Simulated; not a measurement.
# Stack of 1T-CdCl2 under Al2STe, shifted by two thirds of the diagonal in a perpendicular field, part 2 of 3

What dipole does a perpendicular field induce in the stack of 1T-CdCl2 under Al2STe, shifted by two thirds of the diagonal, and does the gap follow? A positive field points along +c.

Plane-wave DFT, PBEsol-D3(BJ), built-in PAW.

So far. Step 2 (Relaxation): The lattice constant a goes from 3.870 to 3.769 Å.

### 3. Single point, field 0

A sawtooth potential applies the field, turning back in the middle of the vacuum. With the dipole correction the typed value is the field outside the slab. The induced dipole is small, so the SCF threshold is tight.

The cell differs from the one that the last finished run ended in (c 49.810 → 28.888 Å).

Input file input.yaml:

```yaml
crystal:
  lattice:
    - [3.7687625275, 0.0, 0.0]
    - [-1.8843812638, 3.2638440897, 0.0]
    - [0.0, 0.0, 28.8881101139]
  atoms:
    - { symbol: Cl, position: [0.6666666667, 0.3333333333, 0.3115468601] }
    - { symbol: Cd, position: [0.0, 0.0, 0.3617244068] }
    - { symbol: Cl, position: [0.3333333333, 0.6666666667, 0.4115955769] }
    - { symbol: Te, position: [0.0, 0.0, 0.5181189756] }
    - { symbol: Al, position: [0.6666666667, 0.3333333333, 0.5669788135] }
    - { symbol: Al, position: [0.6666666667, 0.3333333333, 0.6553668794] }
    - { symbol: S, position: [0.0, 0.0, 0.6884531399] }
kpoints:
  mp_grid: { grid: [12, 12, 1] }
  band_path:
    path: [[0, 0, 0], [0.5, 0, 0], [0.33333333, 0.33333333, 0], [0, 0, 0]]
    npoints: 16
hamiltonian:
  xc: pbesol
  dispersion: d3bj
scf:
  occupations: { method: fermi_dirac, width: 0.05 }
  convergence: { dr2_threshold: 1.0e-10 }
efield:
  axis: 3
  dipole_correction: true
  ramp_position: 0.97
  ramp_width: 0.06
  amplitude: 0
output:
  dos: { projected: true, e_range: [-6, 5] }
  bader: true
  write_potential: true
  write_density: true
  volumetric_format: npy
  elf: true
```

Started as:

```sh
$ dft run input.yaml --threads 4 --pin off --max-ram 6144MiB --backend cpu --events-out ev --progress --plain --runs-dir out
```

Numbers of over 12 decimals in the logs are rounded to 6 here.

Log:

```text
[...]
Crystal: 7 atoms, lattice volume = 355.343 Å³
Basis set: ecut = 420 eV, 6997 PW (Γ)
Bands: 38, of which v1, the nominal top of the filled ones, is band 31 counted from 1 (30 counted from 0)
Symmetry: 6 space group operations
[...]
k-points: 19 of 144 (time reversal used)
[...]
SCF iter   1: F=—  HF=-19147.889133 eV  |F-HF|=—  |Δ(HF+E_count)|=         —  Δρ=3.37e-3  dr2=1.30e-1  ethr=1.77e-3  p=0.009 e·Å  D=4.49e-3 V/Å  ΔV_dip=-0.13 eV  dr2_dipole=1.47e-3  V_vac-E_F(+/−)=4.81/4.94 eV  ⟨swp⟩=12.1  Hψ=4155  notcnv=0  defer=2
efield: sawtooth ramp at fractional position 0.9700 (set: `efield.ramp_position`, or a place that a band, a saddle search or an elastic batch's reference lends), width 0.0600; the density the first Hamiltonian is built on has a dipole p = 0.009 e·Å; the dipole correction subtracts the counter field D = 4.49e-3 V/Å, which shifts the + side's vacuum level by -0.13 eV against the − side's; the planar-averaged density in the ramp window peaks in size at 3.9e-6 e/Å³
[...]
SCF iter   2: F=—  HF=-19147.864355 eV  |F-HF|=—  |Δ(HF+E_count)|=   2.48e-2  Δρ=1.27e-3  dr2=2.32e-2  ethr=2.09e-4  p=0.022 e·Å  D=1.12e-2 V/Å  ΔV_dip=-0.32 eV  dr2_dipole=8.26e-3  V_vac-E_F(+/−)=4.39/4.71 eV  ⟨swp⟩=3.4  Hψ=1228  notcnv=0  defer=32
[...]
SCF iter  12: F=-19147.859236 eV  HF=-19147.859236 eV  |F-HF|=5.46e-11  |Δ(HF+E_count)|=  6.55e-11  Δρ=4.93e-8  dr2=2.27e-11  ethr=1.00e-12  p=-0.013 e·Å  D=-6.57e-3 V/Å  ΔV_dip=0.19 eV  dr2_dipole=4.08e-12  V_vac-E_F(+/−)=4.50/4.31 eV  ⟨swp⟩=2.8  Hψ=1419  notcnv=0
SCF 1 converged in 12 iterations: F = -19147.859236 eV  dr2 = 2.27e-11
[...]
NSCF: frozen V_eff on 49 k-points
efield: sawtooth ramp at fractional position 0.9700 (kept from the solve that this one continues, or follows in the run), width 0.0600; the density the first Hamiltonian is built on has a dipole p = -0.013 e·Å; the dipole correction subtracts the counter field D = -6.57e-3 V/Å, which shifts the + side's vacuum level by +0.19 eV against the − side's; the planar-averaged density in the ramp window peaks in size at 2.0e-6 e/Å³
[...]
SCF converged after 12 iterations
Free energy (F): -19147.859236 eV
[...]
Internal energy: -19147.859228 eV  (E = F + TS)
E sigma→0 (E₀):  -19147.859232 eV
Entropy (-TS):   -0.000008 eV (-0.001 meV/atom)
Fermi energy:    1.165602 eV
Dipole field:    D = -0.006572 V/Å  (p = -0.012906 e·Å, saw-weighted, corrected)
Work function:   Φ+ = 4.4982 eV   Φ− = 4.3083 eV
Levels:          The Fermi level and band energies are counted from a zero that moves with the ramp; work functions are not
[...]
--- Band table (eV; the first three rows and the last of 19) ---
  k-point 0: bands = [... 27 lower, -2.1225, -0.3883, 0.7544, 0.7544, 1.6856, 2.3388, 3.6947, 4.5366, ... 3 higher]
  k-point 1: bands = [... 27 lower, -2.1957, -0.3192, 0.1122, 0.5915, 1.9012, 2.6434, 3.9537, 4.2168, ... 3 higher]
  k-point 2: bands = [... 27 lower, -2.3821, -1.1638, -0.1760, 0.2117, 2.3217, 3.0013, 3.7841, 4.5233, ... 3 higher]
  k-point 18: bands = [... 27 lower, -2.7677, -2.4369, -1.3666, -1.1820, 1.7517, 3.0232, 3.7018, 4.0714, ... 3 higher]
--- Bader charges: 7 sites ---
  site symbol  charge [e]  shift [e] shared [e]
     0     Cl     -0.5478     0.0014    -0.5478
     1     Cd      1.0913     0.0028     1.0913
     2     Cl     -0.5626     0.0014    -0.5626
     3     Te     -1.2792     0.0011    -1.2792
     4     Al      1.5292     0.1822     1.4322
     5     Al      1.4715     0.0077     1.3738
     6      S     -1.5035     0.0002    -1.5077
  maxima off the nuclei: 1, with 0.1989 electrons
  on the straight line to a nucleus their density falls by 5.9e-5 of itself; PAW files or a low cutoff
  can make one that falls by little (a run on other files and one at a higher cutoff tell): if they did, read the shared
  charge, to which what the maxima have on the atom's side is counted
  estimated error of the sums over rays = 4.7e-4 e
```

It took 33 s on 4 threads of Arm Neoverse V1, shared host; peak memory 0.92 GiB.

Reading the cycles: dr2 is the Hartree energy of the density residual (eV), the measure of convergence; HF is the Harris–Foulkes estimate of the energy, which meets the free energy F at convergence.

This step gave:

```yaml
dipole_along_the_normal: -0.01291 e·Å
gap_along_the_path: 0.8589 eV
smallest_direct_gap_along_the_path: 0.9312 eV
step_between_the_vacuum_levels: 0.1899 eV
ionisation_energy_upper_face: 4.909 eV
electron_affinity_upper_face: 4.051 eV
ionisation_energy_lower_face: 4.720 eV
gap_the_smaller_of_path_and_mesh: 0.8589 eV
```

Running mean over a fixed 2.7 Å (it still follows the layers) of the planar mean; the ramp of the sawtooth is left out. Electron's electrostatic potential energy less the Fermi level against z:

| z (Å) | electron's electrostatic potential energy less the Fermi level (eV) |
| --- | --- |
| 4 | 4.31 |
| 5 | 4.31 |
| 6 | 4.29 |
| 7 | 3.80 |
| 8 | 0.400 |
| 9 | -3.20 |
| 10 | -5.87 |
| 11 | -5.82 |
| 12 | -2.90 |
| 13 | -0.463 |
| 14 | 0.669 |
| 15 | -2.32 |
| 16 | -2.88 |
| 17 | -1.90 |
| 18 | -1.99 |
| 19 | -4.44 |
| 20 | -3.58 |
| 21 | 0.400 |
| 22 | 4.01 |
| 23 | 4.48 |
| 24 | 4.50 |
| 25 | 4.50 |

The density of states has structure finer than the step of the table below, so its rows give means over 0.25 eV, whole bins alone (the curve runs from -6 to 2.44 eV). Peaks (eV: height): -5.060: 7.62, -4.070: 13.5, -3.900: 20.9, -3.110: 6.57, -2.200: 5.63, 1.800: 8.38.

Density of states against energy, zero at the Fermi level of the run, which the smearing sets inside the gap; means over each step:

| energy (eV) | density of states (states/eV a cell) |
| --- | --- |
| -5.75 | 2.80 |
| -5.50 | 3.96 |
| -5.25 | 5.30 |
| -5.00 | 5.95 |
| -4.75 | 4.29 |
| -4.50 | 5.06 |
| -4.25 | 7.00 |
| -4.00 | 11.9 |
| -3.75 | 8.77 |
| -3.50 | 1.99 |
| -3.25 | 2.65 |
| -3.00 | 2.78 |
| -2.75 | 2.39 |
| -2.50 | 1.46 |
| -2.25 | 2.72 |
| -2.00 | 2.75 |
| -1.75 | 2.10 |
| -1.50 | 2.76 |
| -1.25 | 1.63 |
| -1.00 | 0.654 |
| -0.75 | 0.397 |
| -0.50 | 0.245 |
| -0.25 | 0 |
| 0.00 | 0 |
| 0.25 | 0 |
| 0.50 | 0.564 |
| 0.75 | 2.51 |
| 1.00 | 1.88 |
| 1.25 | 2.99 |
| 1.50 | 3.73 |
| 1.75 | 4.24 |
| 2.00 | 1.42 |
| 2.25 | 1.69 |

Projected DOS per atom over height of the atomic layer and energy from the Fermi level. Layers: Cl Cd Cl Te Al Al S from below.

Ten even steps from '0' (0.00 states/eV) to '9' (3.49 states/eV), each cell a mean:
```
0000110
0200010
1410010
0100010
0000110
0000000
0000000
0000000
0001000
0001000
0003101
0003210
0002100
0003100
0003102
1010003
9181116
4032116
3030012
6060012
3031001
2021000
```
Columns: height of the atomic layer (Å) from 9 to 19.9 (not evenly spaced); rows upwards: energy from the Fermi level (eV) from -5.96 to 2.41.

Electronic bands along the path, in eV, zero at the Fermi level of the run, which the smearing sets inside the gap:

| point | band 28 | band 29 | band 30 | band 31 | band 32 | band 33 | band 34 | band 35 |
| --- | --- | --- | --- | --- | --- | --- | --- | --- |
| Γ | -3.29 | -1.55 | -0.41 | -0.41 | 0.52 | 1.17 | 2.53 | 3.37 |
| halfway | -3.68 | -3.20 | -1.37 | -1.36 | 1.33 | 1.47 | 2.41 | 3.36 |
| M | -3.71 | -2.93 | -2.29 | -2.03 | 0.45 | 1.20 | 1.75 | 2.24 |
| halfway | -3.91 | -3.42 | -2.69 | -2.24 | 0.84 | 1.60 | 2.34 | 2.84 |
| K | -3.93 | -3.60 | -2.53 | -2.35 | 0.59 | 1.86 | 2.54 | 2.91 |
| halfway | -3.97 | -3.15 | -2.32 | -1.37 | 1.64 | 1.87 | 2.71 | 3.29 |
| Γ | -3.29 | -1.55 | -0.41 | -0.41 | 0.52 | 1.17 | 2.53 | 3.37 |

ELF in the ca plane at fractional y = 1.000, with atoms of Cd and Te and S within 0.2 Å of it. It is the smooth field of the valence electrons, not physical close to the nuclei.

Ten even steps from '0' (0.00) to '9' (0.93), each cell a mean:
```
00001247753100017752003553100158842799863100
00011134432110004765335663100147888998742000
12343211211343101676667764322236888876420000
24677521114676300244566654455434565431000000
35788731025787510001234433577532221100000000
35777631025777410023345544567533443210000000
13565311112465200466667764344335777654210000
01222123321121003775556764211137898987531000
00001146652100016763114553100147876899752100
00001258963100027751002453100158720799863100
```
Columns run along c (16.0 Å, from fractional 0.27 to 0.82 of the cell), rows up along a (3.8 Å). Atoms in or near the plane, at fractional coordinates: Cd at (0.36, 0.00), Te at (0.52, 0.00), S at (0.69, 0.00).

Valence density in the ca plane at fractional y = 1.000, with atoms of Cd and Te and S within 0.2 Å of it. It is the smooth field of the valence electrons, not physical close to the nuclei.

Ten steps, logarithmic in the rise over the least value, from '0' (0 e/Å³) to '9' (23 e/Å³), each cell a mean:
```
00000000000268974100000236885210000012333331
00000000000135652100000124553210000011233321
00000000001112221110000012222110000001222210
00000000011111111111000001111110000001111000
00000000112110001111000000011110000000000000
00000000111110011111000000111110000000110000
00000000011111111111000011221110000001111100
00000000000124431100000123432210000001233210
00000000000257863100000135764210000012333321
00000000000269984100000247985210000012321331
```
Columns run along c (16.0 Å, from fractional 0.19 to 0.74 of the cell), rows up along a (3.8 Å). Atoms in or near the plane, at fractional coordinates: Cd at (0.36, 0.00), Te at (0.52, 0.00), S at (0.69, 0.00).

Electrostatic potential energy in the ca plane at fractional y = 1.000, with atoms of Cd and Te and S within 0.2 Å of it. With pseudopotentials it is smooth inside the atoms' cores, unlike the true potential.

Ten even steps from '0' (-30 eV) to '9' (6 eV), each cell a mean:
```
99999999998510003789999748995489999997100048
99999999998742125899999854653689999998511379
99999999999876568899999986557888999988777899
99999999988888888889999998888878899887788999
99999999988899998888999999998777899877788999
99999999988888888889999999988777899877788999
99999999998887778899999987777888899988888899
99999999999853347899999864435789999998754689
99999999998620014799999746984589999998300059
99999999998510002789999649997489999997100038
```
Columns run along c (16.0 Å, from fractional 0.19 to 0.74 of the cell; values clipped at the 3rd and 97th percentile), rows up along a (3.8 Å). Atoms in or near the plane, at fractional coordinates: Cd at (0.36, 0.00), Te at (0.52, 0.00), S at (0.69, 0.00).

The gap is 0.86 eV, with the valence edge 4.91 eV and the conduction edge 4.05 eV under the upper vacuum level. Spin-orbit coupling, left out in this run, matters for the bands of elements this heavy.

### 4. Atoms held, field 0.05 V/Å

input.yaml, as its differences from that of step 3:

```diff
@@ -29,6 +29,4 @@
   ramp_width: 0.06
-  amplitude: 0
+  amplitude: 0.05
 output:
-  dos: { projected: true, e_range: [-6, 5] }
-  bader: true
   write_potential: true
@@ -36,2 +34 @@
   volumetric_format: npy
-  elf: true
```

Log:

```text
[...]
Crystal: 7 atoms, lattice volume = 355.343 Å³
Basis set: ecut = 420 eV, 6997 PW (Γ)
Bands: 38, of which v1, the nominal top of the filled ones, is band 31 counted from 1 (30 counted from 0)
Symmetry: 6 space group operations
[...]
k-points: 19 of 144 (time reversal used)
[...]
k-point 0: bands = [... 27 lower, -2.0763, -0.3553, 0.7777, 0.7777, 1.6608, 2.3741, 3.6616, 4.5762, ... 3 higher]
  k-point 1: bands = [... 27 lower, -2.1496, -0.2877, 0.1365, 0.6149, 1.8722, 2.6830, 3.9206, 4.2548, ... 3 higher]
  k-point 2: bands = [... 27 lower, -2.3360, -1.1420, -0.1431, 0.2351, 2.2894, 3.0437, 3.8163, 4.4907, ... 3 higher]
  k-point 18: bands = [... 27 lower, -2.7897, -2.3918, -1.3425, -1.1489, 1.7840, 2.9911, 3.7300, 4.1019, ... 3 higher]
[key lines of the parts left out:]
SCF converged after 12 iterations
Free energy (F): -19147.859520 eV
Fermi energy:    1.192205 eV
Dipole field:    D = 0.012351 V/Å  (p = 0.024254 e·Å, saw-weighted, corrected)
```

Run time: 17 s. Hardware: 4 threads; peak memory 0.82 GiB; 68 s of CPU time.

The dipole is 0.0243 e·Å, 0.0372 e·Å from its value without field, and the gap 0.872 eV.

### 5. Atoms held, field -0.05 V/Å

input.yaml, as its differences from that of step 4:

```diff
@@ -29,3 +29,3 @@
   ramp_width: 0.06
-  amplitude: 0.05
+  amplitude: -0.05
 output:
```

Log:

```text
[...]
Crystal: 7 atoms, lattice volume = 355.343 Å³
Basis set: ecut = 420 eV, 6997 PW (Γ)
Bands: 38, of which v1, the nominal top of the filled ones, is band 31 counted from 1 (30 counted from 0)
Symmetry: 6 space group operations
[...]
k-points: 19 of 144 (time reversal used)
[...]
k-point 0: bands = [... 27 lower, -2.1689, -0.4216, 0.7307, 0.7307, 1.7083, 2.3050, 3.7279, 4.4965, ... 3 higher]
  k-point 1: bands = [... 27 lower, -2.2422, -0.3511, 0.0876, 0.5678, 1.9292, 2.6043, 3.9863, 4.1785, ... 3 higher]
  k-point 2: bands = [... 27 lower, -2.4285, -1.1860, -0.2092, 0.1879, 2.3536, 2.9586, 3.7513, 4.5537, ... 3 higher]
  k-point 18: bands = [... 27 lower, -2.7447, -2.4825, -1.3909, -1.2155, 1.7191, 3.0550, 3.6730, 4.0406, ... 3 higher]
[key lines of the parts left out:]
SCF converged after 13 iterations
Free energy (F): -19147.860809 eV
Fermi energy:    1.136304 eV
Dipole field:    D = -0.025478 V/Å  (p = -0.050033 e·Å, saw-weighted, corrected)
```

Wall time 18 s (4 threads); peak memory 0.83 GiB; 70 s of CPU time.

The dipole is -0.0500 e·Å, -0.0371 e·Å from its value without field, and the gap 0.846 eV.

### 6. Atoms held, field 0.1 V/Å

input.yaml, as its differences from that of step 5:

```diff
@@ -29,3 +29,3 @@
   ramp_width: 0.06
-  amplitude: -0.05
+  amplitude: 0.1
 output:
```

Log:

```text
[...]
Crystal: 7 atoms, lattice volume = 355.343 Å³
Basis set: ecut = 420 eV, 6997 PW (Γ)
Bands: 38, of which v1, the nominal top of the filled ones, is band 31 counted from 1 (30 counted from 0)
Symmetry: 6 space group operations
[...]
k-points: 19 of 144 (time reversal used)
[...]
k-point 0: bands = [... 27 lower, -2.0306, -0.3227, 0.8008, 0.8008, 1.6345, 2.4104, 3.6284, 4.6153, ... 3 higher]
  k-point 1: bands = [... 27 lower, -2.1039, -0.2566, 0.1605, 0.6379, 1.8423, 2.7228, 3.8871, 4.2922, ... 3 higher]
  k-point 2: bands = [... 27 lower, -2.2903, -1.1204, -0.1105, 0.2581, 2.2568, 3.0857, 3.8477, 4.4562, ... 3 higher]
  k-point 18: bands = [... 27 lower, -2.8104, -2.3473, -1.3185, -1.1161, 1.8158, 2.9589, 3.7578, 4.1322, ... 3 higher]
[key lines of the parts left out:]
SCF converged after 12 iterations
Free energy (F): -19147.861662 eV
Fermi energy:    1.212808 eV
Dipole field:    D = 0.031288 V/Å  (p = 0.061442 e·Å, saw-weighted, corrected)
```

Wall time 18 s (4 threads); peak memory 0.83 GiB; 69 s of CPU time.

The dipole is 0.0614 e·Å, 0.0743 e·Å from its value without field, and the gap 0.834 eV.

### 7. Single point, field 0.2 V/Å

input.yaml, as its differences from that of step 6:

```diff
@@ -29,3 +29,3 @@
   ramp_width: 0.06
-  amplitude: 0.1
+  amplitude: 0.2
 output:
```

Log:

```text
[...]
Crystal: 7 atoms, lattice volume = 355.343 Å³
Basis set: ecut = 420 eV, 6997 PW (Γ)
Bands: 38, of which v1, the nominal top of the filled ones, is band 31 counted from 1 (30 counted from 0)
Symmetry: 6 space group operations
[...]
k-points: 19 of 144 (time reversal used)
[...]
k-point 0: bands = [... 27 lower, -1.9405, -0.2589, 0.8456, 0.8456, 1.5786, 2.4844, 3.5617, 4.4378, ... 3 higher]
  k-point 1: bands = [... 27 lower, -2.0138, -0.1958, 0.2074, 0.6828, 1.7808, 2.8022, 3.8185, 4.3652, ... 3 higher]
  k-point 2: bands = [... 27 lower, -2.2002, -1.0784, -0.0463, 0.3030, 2.1909, 3.1686, 3.9076, 4.3764, ... 3 higher]
  k-point 18: bands = [... 27 lower, -2.8473, -2.2599, -1.2713, -1.0517, 1.8781, 2.8945, 3.8116, 4.1918, ... 3 higher]
[key lines of the parts left out:]
SCF converged after 13 iterations
Free energy (F): -19147.871528 eV
Fermi energy:    1.226697 eV
Dipole field:    D = 0.069216 V/Å  (p = 0.135923 e·Å, saw-weighted, corrected)
```

The job ended after 18 s (4 threads; peak memory 0.82 GiB; 72 s of CPU time).

The dipole is 0.136 e·Å, 0.149 e·Å from its value without field, and the gap 0.733 eV.

### 8. Atoms held, field 0.3 V/Å

input.yaml, as its differences from that of step 7:

```diff
@@ -29,4 +29,6 @@
   ramp_width: 0.06
-  amplitude: 0.2
+  amplitude: 0.3
 output:
+  dos: { projected: true, e_range: [-6, 5] }
+  bader: true
   write_potential: true
@@ -34 +36,2 @@
   volumetric_format: npy
+  elf: true
```

Log:

```text
[...]
Crystal: 7 atoms, lattice volume = 355.343 Å³
Basis set: ecut = 420 eV, 6997 PW (Γ)
Bands: 38, of which v1, the nominal top of the filled ones, is band 31 counted from 1 (30 counted from 0)
Symmetry: 6 space group operations
[...]
k-points: 19 of 144 (time reversal used)
[...]
k-point 18: bands = [... 27 lower, -2.8774, -2.1752, -1.2250, -0.9892, 1.9384, 2.8303, 3.8629, 4.2498, ... 3 higher]
--- Bader charges: 7 sites ---
  site symbol  charge [e]  shift [e]
     0     Cl     -0.5593     0.0014
     1     Cd      1.0901     0.0028
     2     Cl     -0.5567     0.0014
     3     Te     -1.2877     0.0011
     4     Al      1.2926     0.0051
     5     Al      1.5125     0.0038
     6      S     -1.4916     0.0002
  estimated error of the sums over rays = 2.9e-4 e
[key lines of the parts left out:]
SCF converged after 13 iterations
Free energy (F): -19147.888853 eV
Fermi energy:    1.221361 eV
Dipole field:    D = 0.107249 V/Å  (p = 0.210609 e·Å, saw-weighted, corrected)
```

Elapsed: 32 s, on 4 threads; peak memory 0.9 GiB.

The dipole is 0.211 e·Å, 0.224 e·Å from its value without field, and the gap 0.631 eV.

[end of part 2 of 3]

[Logs are printed without paths, hosts, clocks, repeated set-up lines and the standing remarks that a program may print on its own settings, such as how far it seeks lower states.]

[Hosts, paths, dates, database ids (printed as entryN), source tags and the programs' standing remarks are cut or masked in the printed files.]

[Maps of the electrostatic potential energy from the program leave out the sawtooth potential of an applied field or a dipole correction, so their vacuum need not be flat; planar profiles and work functions include it.]

[The density of states shown here was stored with 400 of the rows of the run's finer table, so its peaks can read low, often by over a quarter, or be missed, and its means over a window can be off by a tenth or more.]
